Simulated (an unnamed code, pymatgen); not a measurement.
**An unknown phase: cell and symmetry from its lines**

A single-phase powder gives the lines below with Cu Kα1 X-rays, λ = 1.54056 Å. Its formula is K2HN.

The pattern is calculated, not measured: kinematic powder X-ray diffraction, neutral independent atoms without anomalous dispersion, Lorentz-polarisation factor of an unpolarised beam without monochromator (pymatgen; no thermal factor). In this Laue class inequivalent planes fall at the same angle; a line is named by one strong member, which may differ between radiations. Listed are lines of intensity 1 or more between 0° and 60°.

| 2θ (°) | d (Å) | I |
| --- | --- | --- |
| 22.294 | 3.9843 | 5.7 |
| 22.443 | 3.9583 | 5.9 |
| 25.928 | 3.4336 | 100.0 |
| 36.901 | 2.4339 | 65.9 |
| 37.088 | 2.4220 | 73.7 |
| 43.701 | 2.0696 | 4.1 |
| 45.494 | 1.9921 | 8.2 |
| 45.809 | 1.9792 | 19.2 |
| 53.317 | 1.7168 | 19.4 |

**Task.** Index the lines, give the cell and say what the absences tell of the space group.

The lines index on hexagonal axes, where 1/d² = 4(h² + hk + k²)/(3a²) + l²/c². Least squares over the listed lines gives 4/(3a²) = 0.056824 and 1/c² = 0.006999 Å⁻².

```
2θ (°)  1/d² obs  hkl  1/d² calc
22.294   0.06299  003    0.06299
22.443   0.06383  101    0.06382
25.928   0.08482  012    0.08482
36.901   0.16881  104    0.16881
37.088   0.17047  110    0.17047
43.701   0.23347  113    0.23347
45.494   0.25198  006    0.25198
45.809   0.25529  202    0.25529
53.317   0.33928  024    0.33929
```

Cell: a = 4.8440 Å, c = 11.9528 Å; volume 242.9 Å³.

All indices obey -h+k+l=3n, so the lattice is rhombohedrally centred (R). The space group sets no further condition on zones or rows. Absences alone leave R3, R-3, R32, R3m and R-3m; intensities must choose among them.

In the model, 3 formula units of K2HN fill the cell, 20.2 Å³ a site, density 1.91 g/cm³.

The structure behind the pattern is K2HN in R3m (no. 160):

| site | atom | x | y | z |
| --- | --- | --- | --- | --- |
| 3a | K | 0 | 0 | 0.2362 |
| 3a | K | 2/3 | 1/3 | 0.0583 |
| 3a | N | 0 | 0 | 0.0140 |
| 3a | H | 2/3 | 1/3 | 0.2600 |

The structure is made up (other elements in a known structure type) and was relaxed with DFT (PBEsol) in that symmetry; it need not be stable.

Wall times of the underlying runs (K2HN), all on 4 threads of Arm Neoverse V2, shared host:

| program | run | level | atoms | k-mesh | cutoff | wall time |
| --- | --- | --- | --- | --- | --- | --- |
| pymatgen | X-ray powder pattern | – | – | – | – | 1.1 s |
| unnamed code | cell relaxation | PBEsol | 4 | 7×7×7 | 420 eV | 14 s |

[Logs are printed without paths, hosts, clocks, repeated set-up lines and the standing remarks that a program may print on its own settings, such as how far it seeks lower states.]

[A formula made up here can match a known compound.]
